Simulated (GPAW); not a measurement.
## puckered SnTe monolayer: dipole along the normal against field, fitted and tested on a withheld row

System: puckered SnTe monolayer, 2 Sn and 2 Te in the cell. Cell as run: a = 4.625, b = 4.525, c = 17.156 Å, angles 90.0, 90.0, 90.0°, 4 atoms. From the study “Screening of a field by puckered SnTe monolayer”.

Method: GPAW, PAW setups; layer in a repeated cell with vacuum, relaxation of atoms and in-plane cell; induced dipole against applied field (GPAW 26.7.0). Settings shared by all rows: cutoff 400 eV. The levels nearest the Fermi level on the mesh lie 1.26 eV apart, so the slab is gapped there: the smearing puts the Fermi level inside the gap, and from either face the ionisation energy is the work function plus 0.60 eV. Both are Kohn-Sham levels on the mesh, and semilocal gaps are too small, so the affinity tends to come out too large and the ionisation energy too small. The layer's cell and atoms come from the relaxation; spin-orbit coupling and temperature are left out.

The table, with one value held back:

```csv
field (V/Å),dipole along the normal (e·Å)
-0.2,-0.1360
-0.1,-0.0680
-0.05,-0.0340
0,-0.0005
0.05,0.0340
0.1,?
0.2,0.1360
0.3,0.2041
```

What dipole along the normal should the row at field = 0.1 V/Å hold? Fit a suitable law to the other rows.

**Law.** In a weak field the induced dipole is proportional to the field, so the points should lie on a straight line whose intercept is the permanent dipole. In symbols, p = c0 + c1 F, with dipole along the normal in e·Å.

**Fit.** Least squares on 7 rows: the means are 0.0285714 for F and 0.0193714 for the value; the sums about the means are Sxx = 0.179286 and Sxy = 0.121956. So c1 = Sxy/Sxx = 0.680231 and c0 = 0.0193714 − c1 × 0.0285714 = -6.3745e-5.

```csv
field (V/Å),computed,fit,computed − fit
-0.2,-0.1360,-0.13611,0.00011
-0.1,-0.0680,-0.06809,0.00009
-0.05,-0.0340,-0.03408,0.00008
0,-0.0005,-0.00006,-0.00044
0.05,0.0340,0.03395,0.00005
0.2,0.1360,0.13598,0.00002
0.3,0.2041,0.20401,0.00009
```

The slope, 0.68 e Å²/V, is the response of the cell; times 14.40 eV Å it is a polarisability volume α of 9.8 Å³. Over the cell's area of 20.93 Å², 4πα/A = 5.88 Å, which in a slab model is d (1 − 1/ε).

**Prediction.** At field = 0.1 V/Å the law predicts 0.06796 e·Å. The computed value is 0.0680 e·Å, within one unit of its last digit of the prediction. The row lies between fitted rows, so this is an interpolation. The miss is of the size of the rounding of the printed values.

Wall times in the study that this comes from, which may hold more runs than are used here (GPAW, whole script, PBE, SnTe, 4 atoms, k-mesh 6×6, cutoff 400 eV): 8 runs, 69 to 91 s each, on 1 thread of Arm Neoverse V2, shared host.

[Logs are printed without paths, hosts, clocks, repeated set-up lines and the standing remarks that a program may print on its own settings, such as how far it seeks lower states.]

[Hosts, paths, dates, database ids (printed as entryN), source tags and the programs' standing remarks are cut or masked in the printed files.]
